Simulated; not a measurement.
# Angle-resolved view of ZrS2 on MoTe2, part 3 of 4

Wanted: the spectral function of ZrS2 on MoTe2 in each sheet's zone.

DFT, PBE, plane-wave PAW, default files, scalar-relativistic (the session's first sound run).

So far, work function, upper face (eV): step 2 (relaxation) 5.43.

## (3) Bands by sheet (continued)

The intensity has structure finer than the step of the table below, so its rows give means over 2 eV, whole bins alone (the curve runs from -29.8 to 1.43 eV). Peaks (eV: height): S K-beta -3.3: 100.0; S K-beta, E along x -3.4: 99.5; S K-beta, E along y -3.4: 99.5; S K-beta, E along z -3.2: 102; S L2,3 -12.5: 99.9.

Shapes are the site's partial DOS without matrix elements, which overweights lines from ligand s bands. Table of intensity by emission energy less the core level's binding energy, zero at the Fermi level; means over each step; values in % of the unpolarised maximum:

```csv
emission energy less the core level's binding energy (eV),S K-beta,"S K-beta, E along x","S K-beta, E along y","S K-beta, E along z","S L2,3",Zr L-beta2,Mo L-beta2
-28,1.13,1.13,1.13,1.12,0.559,0.627,0.275
-26,0.408,0.423,0.423,0.378,0.158,0.506,0.326
-24,0.165,0.167,0.167,0.162,0.101,0.483,0.395
-22,0.152,0.152,0.152,0.152,0.132,0.598,0.488
-20,0.174,0.173,0.173,0.175,0.208,0.822,0.623
-18,0.219,0.217,0.217,0.221,0.394,1.28,0.833
-16,0.301,0.296,0.296,0.312,1.09,2.55,1.21
-14,0.590,0.540,0.540,0.691,16.9,9.31,2.09
-12,1.06,0.915,0.915,1.36,57.1,16.7,5.61
-10,1.19,1.15,1.15,1.28,2.58,6.56,9.10
-8,2.47,2.52,2.52,2.38,0.605,8.18,7.15
-6,17.5,18.2,18.2,16.0,0.668,30.8,17.6
-4,82.5,84.1,84.1,79.4,3.39,88.1,52.7
-2,73.5,71.8,71.8,77.1,1.89,54.2,92.0
0,10.7,9.74,9.74,12.6,0.252,15.3,65.6
```

Sums over each group's atoms; left-over states aren't shared out by site. Site centres, by row:

```csv
group,element,shell,occupied states,centre of occupied part (eV),centre up to the window's top (eV)
upper,S,3s,3.506,-12.06,-11.82
upper,S,3p,9.099,-3.448,-2.836
upper,Zr,5s,0.5454,-9.323,-7.782
upper,Zr,4p,5.865,-27.76,-27.76
upper,Zr,4d,2.775,-4.783,-0.5379
lower,Te,5s,3.614,-10.06,-9.443
lower,Te,5p,8.032,-2.782,-1.308
lower,Te,4d,0.006218,-2.85,-1.287
lower,Mo,5s,0.5642,-7.72,-6.577
lower,Mo,4d,5.475,-2.396,-0.4614
```

Shapes are the site's partial DOS without matrix elements, which overweights lines from ligand s bands. Emission peaks, by row:

```csv
line,energy (eV),height (%)
S K-beta,-3.3,100
"S K-beta, E along x",-3.35,99.51
"S K-beta, E along y",-3.35,99.51
"S K-beta, E along z",-3.15,102.2
"S L2,3",-12.45,100
Zr L-beta2,-12.5,20.89
Zr L-beta2,-3.55,100
Mo L-beta2,-10.45,10.35
Mo L-beta2,-1.35,100
```

Recipe: projected DOS times atomic cross section and asymmetry factor (linear light, 0° from the polarisation), occupied states only, Fermi edge at 20 K, a Lorentzian width of 0.05 eV growing by 0.03 eV per eV of binding energy, and a resolution of 0.45 eV. Each atom is damped by exp[−depth/(λ cos θ)], θ = 0° from the normal, λ from the universal curve. Curves are cut 10 eV under the photon energy, above any shell that the free atom's threshold puts out of reach, or at the lower edge of the window: 11.2 eV at 21.2 eV, 29.8 eV at 40.8 eV, 29.8 eV at 1486.7 eV, 29.8 eV at 5414.7 eV and 29.8 eV at 8047.8 eV. A star in tables and legends marks shells that hold the states left over by the projection (0.8 % of the filled ones), a stand-in for orbitals that the files don't project on. Matrix elements of the solid and inelastic losses aren't modelled, nor non-dipole terms, which matter above 3 keV.

Share of each shell in the spectrum's area (%), by photon energy:

```csv
shell,21.2 eV,40.8 eV,1486.7 eV,5414.7 eV,8047.8 eV
S 3s,0.0,7.6,13.2,13.3,13.1
S 3p,32.6,4.7,6.3,1.4,0.9
Zr 4p,0.0,54.3,44.1,39.9,34.9
Zr 4d,23.6,16.3,4.4,1.0,0.6
Te 5s,0.1,0.5,8.6,20.1,26.4
Te 5p,20.6,2.4,12.9,19.8,20.3
Mo 4d,23.0,13.9,9.6,2.8,1.7
```

Cross sections used, in Mb an electron:

```csv
shell,21.2 eV,40.8 eV,1486.7 eV,5414.7 eV,8047.8 eV
S 3s,-,0.21,9.8e-4,4.3e-5,1.5e-5
S 3p,1.1,0.14,2.5e-4,3.5e-6,8.4e-7
Zr 4p,-,1.0,0.0024,1.1e-4,3.5e-5
Zr 4d,5.5,0.79,5.6e-4,6.9e-6,1.5e-6
Te 5s,0.034,0.053,8.4e-4,7.4e-5,3.3e-5
Te 5p,1.4,0.15,6.2e-4,3.9e-5,1.4e-5
Mo 4d,5.0,1.6,8.4e-4,1.1e-5,2.5e-6
```

Regions along c: top from 12.1 to 23.4 Å, bottom from 0.3 to 12.1 Å.

States with weight above 0.08 nearest the zero at K of the zone, within the window kept, -5.4 to 3.3 eV (levels that the program groups as degenerate share a row):

```csv
E (eV),"weight, total","weight, top","weight, bottom"
-2.83,1.00,0.61,0.39
-2.54,1.00,0.63,0.37
-1.63,1.00,0.05,0.95
-0.01,1.00,0.01,0.99
0.96,1.00,0.00,1.00
1.63,1.00,1.00,0.00
1.86,1.00,0.40,0.60
2.15,1.00,0.78,0.22
2.38,1.00,0.61,0.39
2.47,1.00,0.24,0.76
```

States with weight above 0.08 nearest the zero at Γ of the zone, within the window kept, -5.4 to 3.3 eV (levels that the program groups as degenerate share a row):

```csv
E (eV),"weight, total","weight, top","weight, bottom"
-2.35,1.00,0.70,0.30
-1.75,2.00,0.00,2.00
-1.02,1.00,0.23,0.77
-0.98,2.00,1.28,0.72
-0.94,2.00,0.72,1.28
-0.09,1.00,0.15,0.85
0.76,2.00,2.00,0.00
1.62,1.00,0.95,0.05
2.92,2.00,0.03,1.97
3.21,2.00,0.03,1.97
```

States with weight above 0.08 nearest the zero at M of the zone, within the window kept, -5.4 to 3.3 eV (levels that the program groups as degenerate share a row):

```csv
E (eV),"weight, total","weight, top","weight, bottom"
-2.41,1.00,0.81,0.19
-2.32,1.00,0.03,0.97
-1.88,1.00,0.97,0.03
-1.35,1.00,0.17,0.83
-0.68,1.00,0.06,0.94
-0.44,1.00,0.01,0.99
0.02,1.00,0.95,0.05
1.30,1.00,0.00,1.00
1.68,1.00,0.01,0.99
2.66,1.00,1.00,0.00
```

The largest force component on a free atom is 0.130 eV/Å. The relaxation held a dispersion term that this run leaves out, so the two needn't agree; the term doesn't enter the levels. At the Fermi level the DOS is 1.07 states/eV a cell, and on the broadened curves Mo 4d holds 42 % of the total there.

## (4) With spin–orbit coupling

This step: DFT, PBE, plane-wave PAW, default files, with spin-orbit coupling.

Spin–orbit coupling splits and shifts levels of heavy atoms, so the bands are solved again with spinors.

Input file input.yaml:

```yaml
crystal:
  lattice:
    - [3.5951159275, 0.0, 0.0]
    - [-1.7975579638, 3.1134617228, 0.0]
    - [0.0, 0.0, 23.6456139903]
  atoms:
    - { symbol: S, position: [0.3333333333, 0.6666666667, 0.7014913692] }
    - { symbol: Zr, position: [0.0, 0.0, 0.6388302742] }
    - { symbol: S, position: [0.6666666667, 0.3333333333, 0.5758799083] }
    - { symbol: Te, position: [0.3333333333, 0.6666666667, 0.4506433527] }
    - { symbol: Mo, position: [0.0, 0.0, 0.3754098647] }
    - { symbol: Te, position: [0.3333333333, 0.6666666667, 0.299888396] }
kpoints:
  mp_grid: { grid: [12, 12, 1] }
  band_path:
    path:
      - [0.3333333333333, 0.3333333333333, 0.0]
      - [0.0, 0.0, 0.0]
      - [0.5, 0.0, 0.0]
      - [0.3333333333333, 0.3333333333333, 0.0]
    npoints: 20
scf:
  occupations: { method: fermi_dirac, width: 0.02 }
  n_extra_bands: 18
hamiltonian:
  xc: pbe
  pseudopotentials: { kind: paw_fr }
output:
  forces: true
  write_potential: true
  volumetric_format: []
  fatbands: true
efield:
  axis: 3
  dipole_correction: true
magnetization:
  noncollinear: true
  spin_orbit: true
```

Started as:

```bash
dft run input.yaml --threads 4 --pin off --max-ram 12288MiB --backend cpu --events-out ev --progress --plain --runs-dir out
```

Numbers of over 12 decimals in the logs are rounded to 6 here.

What it wrote:

```text
[...]
non-collinear run that drives no moment, with spin-orbit: no starting moment large enough to seed its density (crystal.atoms[].spin), no starting occupations that ask for one, no magnetisation constraint and no magnetic field, so the semilocal B_xc is pinned to zero
Crystal: 6 atoms, lattice volume = 264.671 Å³
Basis set: ecut = 420 eV, 5095 PW (Γ), exchange–correlation on 50×50×320 points (8 copies of the dense FFT grid, shifted against one another)
Bands: 88, of which v1, the nominal top of the filled ones, is band 70 counted from 1 (69 counted from 0)
Symmetry: 6 space group operations + 6 with time reversal
[...]
k-points: 19 of 144 (time reversal used)
Projection manifold: j_resolved (fully-relativistic pseudo-atomic orbitals)
[...]
SCF iter   1: F=—  HF=-24918.400505 eV  |F-HF|=—  |Δ(HF+E_count)|=         —  Δρ=4.06e-2  dr2=1.64e1  dr2_m=0.00e0 (ungated)  ethr=3.10e-3  |M|=0.00e0 ∫|m|=0.00e0 μB  |m|>n=0.0e0 m-floor=0.0e0 τ_xc=0.0e0  β_m=1.00  p=-0.000 e·Å  D=-4.08e-8 V/Å  ΔV_dip=0.00 eV  dr2_dipole=4.95e0  V_vac-E_F(+/−)=5.88/5.88 eV  ⟨swp⟩=8.0  Hψ=8124  notcnv=0  defer=29
[...]
spin=Noncollinear: LDOS preconditioning applied to the charge; magnetization (m_x, m_y, m_z) channels mix plain (no charge-response kernel on spin).
SCF iter   2: F=—  HF=-24917.341496 eV  |F-HF|=—  |Δ(HF+E_count)|=    1.06e0  Δρ=2.64e-2  dr2=2.25e0  dr2_m=0.00e0 (ungated)  ethr=3.10e-3  |M|=0.00e0 ∫|m|=0.00e0 μB  |m|>n=0.0e0 m-floor=0.0e0 τ_xc=0.0e0  β_m=0.82  p=0.005 e·Å  D=3.58e-3 V/Å  ΔV_dip=-0.08 eV  dr2_dipole=4.01e-6  V_vac-E_F(+/−)=4.73/4.82 eV  ⟨swp⟩=3.0  Hψ=3586  notcnv=0  defer=192
[...]
SCF iter  12: F=-24916.743463 eV  HF=-24916.743463 eV  |F-HF|=2.58e-9  |Δ(HF+E_count)|=   2.02e-7  Δρ=2.65e-6  dr2=2.78e-8  dr2_m=0.00e0 (ungated)  ethr=1.43e-10  |M|=0.00e0 ∫|m|=0.00e0 μB  |m|>n=0.0e0 m-floor=0.0e0 τ_xc=0.0e0  p=-0.034 e·Å  D=-2.35e-2 V/Å  ΔV_dip=0.56 eV  dr2_dipole=3.66e-9  V_vac-E_F(+/−)=5.42/4.87 eV  ⟨swp⟩=21.1  Hψ=14923  notcnv=0
SCF 1 converged in 12 iterations: F = -24916.743463 eV  dr2 = 2.78e-8
[...]
SCF converged after 12 iterations
Magnetization: |M| = 0.0000 μB,  M = (+0.0000, +0.0000, +0.0000) μB
Absolute magnetization: 0.0000 μB (∫|m|)
  site 0: m = (+0.0000, +0.0000, +0.0000) μB, |m| = 0.0000 μB  (R = 1.05 Å)
  site 1: m = (+0.0000, +0.0000, +0.0000) μB, |m| = 0.0000 μB  (R = 1.05 Å)
  site 2: m = (+0.0000, +0.0000, +0.0000) μB, |m| = 0.0000 μB  (R = 1.05 Å)
  site 3: m = (+0.0000, +0.0000, +0.0000) μB, |m| = 0.0000 μB  (R = 1.13 Å)
  site 4: m = (+0.0000, +0.0000, +0.0000) μB, |m| = 0.0000 μB  (R = 1.13 Å)
  site 5: m = (+0.0000, +0.0000, +0.0000) μB, |m| = 0.0000 μB  (R = 1.13 Å)
Free energy (F): -24916.743463 eV
[...]
Internal energy: -24916.742431 eV  (E = F + TS)
E sigma→0 (E₀):  -24916.742947 eV
Entropy (-TS):   -0.001031 eV (-0.172 meV/atom)
Fermi energy:    3.173429 eV
Dipole field:    D = -0.023434 V/Å  (p = -0.034276 e·Å, saw-weighted, corrected)
Work function:   Φ+ = 5.4206 eV   Φ− = 4.8664 eV
[...]
--- Forces (eV/Å), atoms counted from 1 ---
  atom   1  S     -0.00000000    -0.00000000     0.10000230
  atom   2  Zr     0.00000000     0.00000000     0.12052868
  atom   3  S      0.00000000     0.00000000    -0.01169734
  atom   4  Te    -0.00000000    -0.00000000     0.00090873
  atom   5  Mo     0.00000000     0.00000000    -0.06857232
  atom   6  Te    -0.00000000    -0.00000000    -0.14118356
  max |Σ_I F_I| component: 1.35e-5 eV/Å
--- Band table (eV; the first three rows and the last of 19) ---
  k-point 0: bands = [... 66 lower, 2.3031, 2.3031, 3.0695, 3.0695, 3.9277, 3.9277, 3.9294, 3.9294, ... 14 higher]
  k-point 1: bands = [... 66 lower, 2.4266, 2.5022, 2.9922, 3.0793, 3.9809, 3.9834, 4.1826, 4.1836, ... 14 higher]
  k-point 2: bands = [... 66 lower, 2.4381, 2.5433, 2.7896, 2.9117, 3.8728, 3.8736, 4.6746, 4.6757, ... 14 higher]
  k-point 18: bands = [... 66 lower, 1.4894, 1.5169, 3.0221, 3.2436, 4.0737, 4.1059, 4.7974, 4.7976, ... 14 higher]
```

It took 3.5 min on 4 threads of Arm Neoverse V2, shared host; peak memory 2.4 GiB; 14 min of CPU time.

Numbers from this step:

```yaml
free_energy: -24916.7435 eV
energy_at_zero_smearing: -24916.7429 eV
smearing_term_ts: 0.001031 eV
fermi_energy: 3.173 eV
work_function_upper_face: 5.421 eV
work_function_lower_face: 4.865 eV
```

Electronic bands along the path, in eV, zero at the Fermi level; # counts the bands kept:

```csv
point,#19,#20,#21,#22,#23,#24,#25,#26
K,-1.68,-1.66,-0.15,0.07,0.90,0.93,1.62,1.62
halfway,-0.98,-0.66,-0.58,-0.55,1.03,1.05,1.29,1.30
Γ,-0.87,-0.87,-0.10,-0.10,0.75,0.75,0.76,0.76
halfway,-0.90,-0.85,-0.69,-0.62,0.45,0.46,1.52,1.54
M,-0.72,-0.72,-0.44,-0.44,0.01,0.01,1.25,1.25
halfway,-1.45,-1.45,-0.33,-0.15,0.79,0.79,1.22,1.24
K,-1.68,-1.66,-0.15,0.07,0.90,0.93,1.62,1.62
```

Of the projections kept (upper, lower, not projected), the largest for each band there; the rest of the weight can lie on other orbitals:

```csv
point,#19,#20,#21,#22,#23,#24,#25,#26
K,lower 0.98,lower 0.98,lower 0.98,lower 0.98,lower 0.99,lower 0.99,upper 0.96,upper 0.96
Γ,lower 0.93,lower 0.93,lower 0.86,lower 0.86,upper 0.97,upper 0.97,upper 0.97,upper 0.97
M,lower 0.89,lower 0.89,lower 0.95,lower 0.95,upper 0.92,upper 0.92,lower 0.99,lower 0.99
K,lower 0.98,lower 0.98,lower 0.98,lower 0.98,lower 0.99,lower 0.99,upper 0.96,upper 0.96
```

Side by side:

```csv
quantity,this run,base run,difference
"work function, upper face (eV)",5.4212,5.4289,-0.00770
"work function, lower face (eV)",4.8653,4.9269,-0.0616
```

The two runs differ clearly in the work function, lower face: 4.87 eV against 4.93 eV.

## (5) Density and potential on the grid

This step: DFT, PBE, plane-wave PAW, default files, scalar-relativistic.

The density, the localisation function and the potential are written on the grid, to look at the bonding.

input.yaml, the sections that differ from step 4:

```yaml
kpoints:
  mp_grid: { grid: [12, 12, 1] }
scf:
  occupations: { method: fermi_dirac, width: 0.02 }
  n_extra_bands: 8
hamiltonian:
  xc: pbe
  pseudopotentials: { kind: paw }
output:
  forces: true
  write_density: true
  write_potential: true
  elf: true
  volumetric_format: npy
# crystal, efield: as in step 4
# magnetization: removed
```

What it wrote:

```text
[...]
Crystal: 6 atoms, lattice volume = 264.671 Å³
Basis set: ecut = 420 eV, 5095 PW (Γ), exchange–correlation on 50×50×320 points (8 copies of the dense FFT grid, shifted against one another)
Bands: 43, of which v1, the nominal top of the filled ones, is band 35 counted from 1 (34 counted from 0)
Symmetry: 6 space group operations
[...]
k-points: 19 of 144 (time reversal used)
[...]
SCF iter   1: F=—  HF=-24909.333574 eV  |F-HF|=—  |Δ(HF+E_count)|=         —  Δρ=3.23e-3  dr2=3.46e-1  ethr=1.77e-3  p=-0.088 e·Å  D=-6.04e-2 V/Å  ΔV_dip=1.43 eV  dr2_dipole=1.90e-1  V_vac-E_F(+/−)=5.75/4.33 eV  ⟨swp⟩=10.5  Hψ=3822  notcnv=0
[...]
SCF iter  11: F=-24909.282037 eV  HF=-24909.282037 eV  |F-HF|=3.34e-8  |Δ(HF+E_count)|=   4.56e-7  Δρ=1.54e-6  dr2=2.96e-8  ethr=1.43e-10  p=-0.031 e·Å  D=-2.12e-2 V/Å  ΔV_dip=0.50 eV  dr2_dipole=1.45e-8  V_vac-E_F(+/−)=5.43/4.93 eV  ⟨swp⟩=18.0  Hψ=6720  notcnv=0
SCF 1 converged in 11 iterations: F = -24909.282037 eV  dr2 = 2.96e-8
[...]
SCF converged after 11 iterations
Free energy (F): -24909.282037 eV
[...]
Internal energy: -24909.280943 eV  (E = F + TS)
E sigma→0 (E₀):  -24909.281490 eV
Entropy (-TS):   -0.001094 eV (-0.182 meV/atom)
Fermi energy:    3.142676 eV
Dipole field:    D = -0.021100 V/Å  (p = -0.030862 e·Å, saw-weighted, corrected)
Work function:   Φ+ = 5.4273 eV   Φ− = 4.9284 eV
[...]
--- Forces (eV/Å), atoms counted from 1 ---
  atom   1  S     -0.00000000    -0.00000000     0.10101010
  atom   2  Zr     0.00000000     0.00000000     0.11183460
  atom   3  S      0.00000000     0.00000000    -0.00214689
  atom   4  Te     0.00000000    -0.00000000    -0.01974198
  atom   5  Mo     0.00000000     0.00000000    -0.06118284
  atom   6  Te    -0.00000000    -0.00000000    -0.12976430
  max |Σ_I F_I| component: 8.69e-6 eV/Å
--- Band table (eV; the first three rows and the last of 19) ---
  k-point 0: bands = [... 31 lower, 2.1635, 2.2009, 2.2009, 3.0555, 3.9050, 3.9050, 4.7586, 6.0626, ... 4 higher]
  k-point 1: bands = [... 31 lower, 1.9609, 2.0720, 2.4616, 3.0213, 3.9593, 4.1598, 4.8572, 5.7231, ... 4 higher]
  k-point 2: bands = [... 31 lower, 1.6935, 1.7728, 2.5001, 2.8335, 3.8511, 4.6529, 4.9623, 5.1888, ... 4 higher]
  k-point 18: bands = [... 31 lower, 0.3151, 0.6001, 1.5167, 3.1364, 4.1007, 4.7749, 5.0050, 5.2885, ... 4 higher]
```

The job ended after 7.7 s (4 threads; peak memory 0.69 GiB).

This step gave:

| Property | Result |
| --- | --- |
| free energy | -24909.2820 eV |
| energy at zero smearing | -24909.2815 eV |
| smearing term TS | 0.001094 eV |
| Fermi energy | 3.143 eV |
| work function, upper face | 5.429 eV |
| work function, lower face | 4.927 eV |

ELF in the ca plane at fractional y = 0.667, with atoms of S and Te within 0.2 Å of it. It is the smooth field of the valence electrons, not physical close to the nuclei.

Values, 5 rows by 16 columns, each cell a mean:
```
0.00 0.00 0.00 0.00 0.01 0.05 0.20 0.32 0.18 0.18 0.32 0.18 0.20 0.79 0.46 0.15
0.00 0.00 0.00 0.00 0.04 0.28 0.50 0.49 0.28 0.26 0.49 0.46 0.16 0.63 0.38 0.16
0.00 0.00 0.00 0.01 0.22 0.75 0.54 0.25 0.40 0.38 0.27 0.49 0.32 0.12 0.14 0.47
0.00 0.00 0.00 0.02 0.28 0.79 0.46 0.12 0.38 0.36 0.15 0.41 0.39 0.04 0.10 0.55
0.00 0.00 0.00 0.00 0.10 0.51 0.63 0.49 0.37 0.34 0.49 0.58 0.19 0.42 0.29 0.25
```
Columns run along c (16.0 Å, from fractional 0.00 to 0.68 of the cell), rows up along a (3.6 Å). Atoms in or near the plane, at fractional coordinates: Te at (0.45, 0.33), Te at (0.30, 0.33).

Electrostatic potential energy in the ca plane at fractional y = 0.667, with atoms of S and Te within 0.2 Å of it. With pseudopotentials it is smooth inside the atoms' cores, unlike the true potential.

Ten even steps from '0' (-15 eV) to '9' (20 eV), each cell a mean:
```
66666666666666666655554323455555666654443223
66666666666666666655554322355556666554433112
66666666666666666554444433444445566655443323
66666666666666665410014444430002456665554444
66666666666666664127611455403760256666655554
66666666666666664079960455308994056666665553
66666666666666664059940455307993156666655553
66666666666666665202103455410210356666555444
66666666666666666532234444443224566655544334
```
Columns run along c (16.0 Å, from fractional 0.00 to 0.68 of the cell; values clipped at the 3rd and 97th percentile), rows up along a (3.6 Å). Atoms in or near the plane, at fractional coordinates: Te at (0.45, 0.33), Te at (0.30, 0.33).

Valence density in the ca plane at fractional y = 0.667, with atoms of S and Te within 0.2 Å of it. It is the smooth field of the valence electrons, not physical close to the nuclei.

Values in units of 1e0 e/Å³, 5 rows by 16 columns, each cell a mean:
```
0.1 0.2 0.4 0.2 0.2 0.1 0.1 0.4 0.4 0.2 0.1 0.0 0.0 0.0 0.0 0.0
0.3 0.3 0.3 0.3 0.4 0.1 0.1 0.3 0.3 0.3 0.3 0.1 0.0 0.0 0.0 0.0
4.4 2.2 0.2 0.9 5.4 0.5 0.1 0.1 0.1 0.6 0.9 0.3 0.0 0.0 0.0 0.0
7.7 3.7 0.2 1.4 9.6 0.7 0.0 0.1 0.1 0.7 0.8 0.4 0.0 0.0 0.0 0.0
0.8 0.6 0.2 0.4 1.0 0.2 0.1 0.2 0.2 0.4 0.6 0.1 0.0 0.0 0.0 0.0
```
Columns run along c (16.0 Å, from fractional 0.27 to 0.95 of the cell), rows up along a (3.6 Å). Atoms in or near the plane, at fractional coordinates: S at (0.70, 0.33), Te at (0.45, 0.33), Te at (0.30, 0.33).

[end of part 3 of 4]

[Logs are printed without paths, hosts, clocks, repeated set-up lines and the standing remarks that a program may print on its own settings, such as how far it seeks lower states.]

[Hosts, paths, dates, database ids (printed as entryN), source tags and the programs' standing remarks are cut or masked in the printed files.]

[Maps of the electrostatic potential energy from the program leave out the sawtooth potential of an applied field or a dipole correction, so their vacuum need not be flat; work functions include it.]
